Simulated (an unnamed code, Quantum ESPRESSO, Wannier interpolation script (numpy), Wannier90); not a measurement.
# honeycomb Sn sheet capped with Cl on both sides: intrinsic spin Hall effect, part 2 of 2

Wanted: a Wannier model of honeycomb Sn sheet capped with Cl on both sides with spin–orbit coupling and its spin Hall conductivity.

unnamed code; PBE, plane waves, spinors with spin–orbit coupling; Wannier interpolation.

So far. Step 5 (Topological invariants): The Z₂ index is 1: the filled bands are those of a quantum spin Hall system, with protected edge states across the direct gap. Step 6 (Overlaps and projections): The run wrote the overlaps, projections and energies for the next step.

## (7) Interpolation on dense meshes

Level of this step: Wannier interpolation of PBE plane-wave DFT on spinors with spin-orbit coupling, norm-conserving fully relativistic potentials; rigid bands, intrinsic parts (Wannier interpolation script (numpy)).

Now the model is summed over the zone. Several meshes show the convergence; the finer ones use the symmetry of the state to skip equivalent points.

A script picks the subspace from the projections, lowers the spread by a short descent, and takes spin and orbital operators from the orthonormalised projections. Pairs of states closer than 0.02 eV are damped in the spin and orbital sums (the key broadening serves the optics alone). Meshes are rounded to multiples of the Wannier mesh, and the results are averaged over the point group, which imposes its zeros and equalities. The tops of the windows are set anew from the energies on the Wannier mesh. The cell holds 18.3 Å along the normal, vacuum included. Logs give S/cm of that cell; tables and results give the sheet's conductance, and components with a current or field along the normal have no meaning.

Contents of berry.in:

```
seed = w
model = projections
fermi_energy = -2.73477
temperature = 300
threads = 4
meshes = 39 39 1  81 81 1  123 123 1
reduce_mesh = true
outer_window = -17.39 8.22
frozen_window = -17.39 0.40
subspace_iterations = 15
spread_steps = 150
start = atomic
broadening = 0.1
bands_file = bands.tsv
path = 0 0 0  0.5 0 -0  0.33333333 0.33333333 -0  0 0 0
check_window = 1.64
```

On the command line:

```bash
> python berry.py berry.in
```

The program printed:

```text
Wannier interpolation of Berry-phase quantities

 bands 90, functions 32, k-points 9 (3 3 1), neighbours 8
 states in the outer window: 58 to 66; frozen: 22 to 28
 subspace: Omega_I = 39.1749 A^2 after 15 iterations; least singular value of the projections 4.53e-01; spread descent 150 steps; share on the trial orbitals 0.9927
 total spread 46.9694 A^2
   n      centre (A)                     spread (A^2)
   1   -0.6783    3.2871    9.6510     1.9124
   2    0.6965    3.2444    9.6747     1.9171
   3    1.8025    1.0152    8.6351     1.9207
   4    3.1694    1.0464    8.6365     1.9228
   5    0.0289    2.8498    8.7003     2.1333
   6   -0.0068    2.8569    8.6961     2.1258
[...]
sums are averaged over 24 operations of the point group (12 with time reversal)

 bands on the path within 1.64 eV of the Fermi level: miss against the run's own, r.m.s. 69.1 meV, largest 198 meV (336 levels)
 model ready after 2 s

 anomalous Hall conductivity at the Fermi level (S/cm)
   mesh            T = 0: yz          zx          xy    |  T: yz          zx          xy       seconds   points summed
   39   39    1          0.0         0.0         0.0  |         0.0         0.0         0.0       0.9      1521
   81   81    1          0.0         0.0         0.0  |         0.0         0.0         0.0       0.4       675
  123  123    1          0.0         0.0         0.0  |         0.0         0.0         0.0       0.9      1449
 mesh 39 39 1: spin Hall z:xy x:yz y:zx     210.9       0.5       1.7; orbital    -279.3     -12.0    -132.1; Nernst   0.000   0.000   0.000
 mesh 81 81 1: spin Hall z:xy x:yz y:zx     208.8       0.5       1.7; orbital    -282.3     -12.1    -133.3; Nernst   0.000   0.000   0.000
 mesh 123 123 1: spin Hall z:xy x:yz y:zx     208.8       0.5       1.7; orbital    -282.3     -12.1    -133.3; Nernst   0.000   0.000   0.000
 largest part removed by the averaging on the shifted mesh 39 39 1 (noise of model and mesh): ahc 0, shc 0, ohc 13

 at the Fermi level, T = 300 K: states below 22.000, density of states 0.009 /eV a cell
[...]
plasma energies xx yy zz (eV):    0.046    0.046    0.000
[...]
spin Hall conductivity ((hbar/e) S/cm); rows current, columns field
   x        -7.0        0.0        0.0
             0.0        7.0        0.5
             0.0       -1.7        0.0
   y         0.0        7.0       -0.5
             7.0        0.0        0.0
             1.7        0.0        0.0
   z         0.0      208.8        0.0
          -208.8        0.0        0.0
             0.0        0.0        0.0
 orbital (atom-centred) Hall conductivity ((hbar/e) S/cm); rows current, columns field
   x       -47.9        0.0        0.0
             0.0       47.9      -12.1
             0.0      133.3        0.0
   y         0.0       47.9       12.1
            47.9        0.0        0.0
          -133.3        0.0        0.0
   z         0.0     -282.3        0.0
           282.3        0.0        0.0
             0.0        0.0        0.0
[...]
done after 4 s
```

Elapsed: 4.3 s, on 4 threads of Arm Neoverse V2, shared host; peak memory 0.11 GiB; 10 s of CPU time.

The model misses the run's bands near the Fermi energy by more than 50 meV r.m.s. or 400 meV, so its sums are not taken as properties.

Read from the output:

```yaml
least_singular_value_of_the_projections: 0.4530
miss_along_the_path_near_the_fermi_energy_r_m_s: 0.06910 eV
miss_along_the_path_near_the_fermi_energy_largest: 0.1980 eV
```

## (8) Another try

The frozen window is ended under the Fermi energy on purpose, to show what it protects.

berry.in: that of step 7 with these lines changed.

```diff
@@ -5,6 +5,5 @@
 threads = 4
-meshes = 39 39 1  81 81 1  123 123 1
+meshes = 39 39 1  81 81 1
 reduce_mesh = true
 outer_window = -17.39 8.22
-frozen_window = -17.39 0.40
 subspace_iterations = 15
@@ -13,2 +12,3 @@
 broadening = 0.1
+frozen_window = -17.39 -4.23
 bands_file = bands.tsv
```

On the command line:

```bash
> python berry.py berry.in
```

The program printed:

```text
Wannier interpolation of Berry-phase quantities

 bands 90, functions 32, k-points 9 (3 3 1), neighbours 8
 states in the outer window: 58 to 66; frozen: 18 to 20
 subspace: Omega_I = 36.2681 A^2 after 15 iterations; least singular value of the projections 4.53e-01; spread descent 141 steps; share on the trial orbitals 0.9863
 total spread 43.7897 A^2
   n      centre (A)                     spread (A^2)
   1    0.6564    3.2385    9.7223     1.7869
   2    0.6564    3.2385    9.7222     1.7869
   3    1.8200    1.0504    8.5977     1.7870
   4    3.1332    1.0512    8.5979     1.7868
   5    0.0001    2.8594    8.7141     1.8357
   6    0.0001    2.8594    8.7142     1.8361
[...]
sums are averaged over 24 operations of the point group (12 with time reversal)

 bands on the path within 1.64 eV of the Fermi level: miss against the run's own, r.m.s. 170.4 meV, largest 627 meV (318 levels)
 model ready after 2 s

 anomalous Hall conductivity at the Fermi level (S/cm)
   mesh            T = 0: yz          zx          xy    |  T: yz          zx          xy       seconds   points summed
   39   39    1          0.0         0.0         0.0  |         0.0         0.0         0.0       0.9      1521
   81   81    1          0.0         0.0         0.0  |         0.0         0.0         0.0       0.4       675
 mesh 39 39 1: spin Hall z:xy x:yz y:zx     202.7       0.6       1.2; orbital    -235.2      -5.5    -116.7; Nernst   0.000   0.000   0.000
 mesh 81 81 1: spin Hall z:xy x:yz y:zx     205.1       0.5       1.2; orbital    -239.5      -5.5    -118.9; Nernst   0.000   0.000   0.000
 largest part removed by the averaging on the shifted mesh 39 39 1 (noise of model and mesh): ahc 0, shc 0, ohc 11

 at the Fermi level, T = 300 K: states below 21.997, density of states 0.117 /eV a cell
[...]
plasma energies xx yy zz (eV):    0.152    0.152    0.000
[...]
spin Hall conductivity ((hbar/e) S/cm); rows current, columns field
   x        -6.7        0.0        0.0
             0.0        6.7        0.5
             0.0       -1.2        0.0
   y         0.0        6.7       -0.5
             6.7        0.0        0.0
             1.2        0.0        0.0
   z         0.0      205.1        0.0
          -205.1        0.0        0.0
             0.0        0.0        0.0
 orbital (atom-centred) Hall conductivity ((hbar/e) S/cm); rows current, columns field
   x       -39.5        0.0        0.0
             0.0       39.5       -5.5
             0.0      118.9        0.0
   y         0.0       39.5        5.5
            39.5        0.0        0.0
          -118.9        0.0        0.0
   z         0.0     -239.5        0.0
           239.5        0.0        0.0
             0.0        0.0        0.0
[...]
done after 3 s
```

The job ended after 3.3 s (4 threads; peak memory 0.1 GiB).

Numbers from this step:

* gauge-invariant spread: 36.27 Å²
* miss along the path near the Fermi energy, r.m.s.: 0.1704 eV
* miss along the path near the Fermi energy, largest: 0.6270 eV
* total spread: 43.79 Å²

The miss along the path goes from 69 to 170 meV r.m.s. This model isn't held to the run's states at the Fermi energy, so its sums don't count.

## (9) A changed input

One choice of the model is changed to see whether the results hang on it: a higher frozen window.

berry.in: that of step 8 with these lines changed.

```diff
@@ -12,3 +12,3 @@
 broadening = 0.1
-frozen_window = -17.39 -4.23
+frozen_window = -17.39 2.31
 bands_file = bands.tsv
```

On the command line:

```bash
> python berry.py berry.in
```

The program printed:

```text
Wannier interpolation of Berry-phase quantities

 bands 90, functions 32, k-points 9 (3 3 1), neighbours 8
 states in the outer window: 58 to 66; frozen: 30 to 30
 subspace: Omega_I = 43.9385 A^2 after 15 iterations; least singular value of the projections 4.44e-01; spread descent 150 steps; share on the trial orbitals 0.9806
 total spread 53.5251 A^2
   n      centre (A)                     spread (A^2)
   1    0.6969    3.2605    9.6251     2.2671
   2    0.6956    3.2612    9.6255     2.2707
   3    1.7795    1.0283    8.6944     2.2663
   4    1.7805    1.0284    8.6949     2.2714
   5   -0.0018    2.8595    8.6292     2.5751
   6   -0.0001    2.8594    8.6293     2.5758
[...]
sums are averaged over 24 operations of the point group (12 with time reversal)

 bands on the path within 1.64 eV of the Fermi level: miss against the run's own, r.m.s. 67.4 meV, largest 174 meV (336 levels)
 model ready after 2 s

 anomalous Hall conductivity at the Fermi level (S/cm)
   mesh            T = 0: yz          zx          xy    |  T: yz          zx          xy       seconds   points summed
   39   39    1          0.0         0.0         0.0  |         0.0         0.0         0.0       0.9      1521
   81   81    1          0.0         0.0         0.0  |         0.0         0.0         0.0       0.4       675
 mesh 39 39 1: spin Hall z:xy x:yz y:zx     207.8       0.7       1.8; orbital    -253.8      -5.6     -94.3; Nernst   0.000   0.000   0.000
 mesh 81 81 1: spin Hall z:xy x:yz y:zx     222.5       0.7       1.8; orbital    -253.1      -5.5     -94.4; Nernst   0.000   0.000   0.000
 largest part removed by the averaging on the shifted mesh 39 39 1 (noise of model and mesh): ahc 0, shc 1, ohc 18

 at the Fermi level, T = 300 K: states below 22.000, density of states 0.010 /eV a cell
[...]
plasma energies xx yy zz (eV):    0.047    0.047    0.000
[...]
spin Hall conductivity ((hbar/e) S/cm); rows current, columns field
   x        -7.6        0.0        0.0
             0.0        7.6        0.7
             0.0       -1.8        0.0
   y         0.0        7.6       -0.7
             7.6        0.0        0.0
             1.8        0.0        0.0
   z         0.0      222.5        0.0
          -222.5        0.0        0.0
             0.0        0.0        0.0
 orbital (atom-centred) Hall conductivity ((hbar/e) S/cm); rows current, columns field
   x       -36.5        0.0        0.0
             0.0       36.5       -5.5
             0.0       94.4        0.0
   y         0.0       36.5        5.5
            36.5        0.0        0.0
           -94.4        0.0        0.0
   z         0.0     -253.1        0.0
           253.1        0.0        0.0
             0.0        0.0        0.0
[...]
done after 3 s
```

The job ended after 3.3 s (4 threads; peak memory 0.11 GiB; 6.9 s of CPU time).

This step gave:

| Property | Result |
| --- | --- |
| gauge-invariant spread | 43.94 Å² |
| miss along the path near the Fermi energy, r.m.s. | 0.06743 eV |
| miss along the path near the Fermi energy, largest | 0.1738 eV |
| total spread | 53.53 Å² |

The miss along the path goes from 69 to 67 meV r.m.s. That is beyond the limits, so its sums don't count.

## (10) Summary of results

```
Hall conductivities : none obtained
```

What this shows: No Hall value is taken from this chain: the model missed its limits, as told above.

[Logs and program files are shortened in this print: banners, set-up blocks, solver, clock and traceback lines can be left out without a mark of their own.]

[Logs are printed without paths, hosts, clocks, repeated set-up lines and the standing remarks that a program may print on its own settings, such as how far it seeks lower states.]

[Hosts, paths, dates, database ids (printed as entryN), source tags and the programs' standing remarks are cut or masked in the printed files.]

[Where a cell is said to come from a database of computed structures, the database is the Materials Project.]

[Lattice constants of own cells that a recipe calls measured were typed without a cited source.]

[This study's Quantum ESPRESSO runs used version 7.5.]
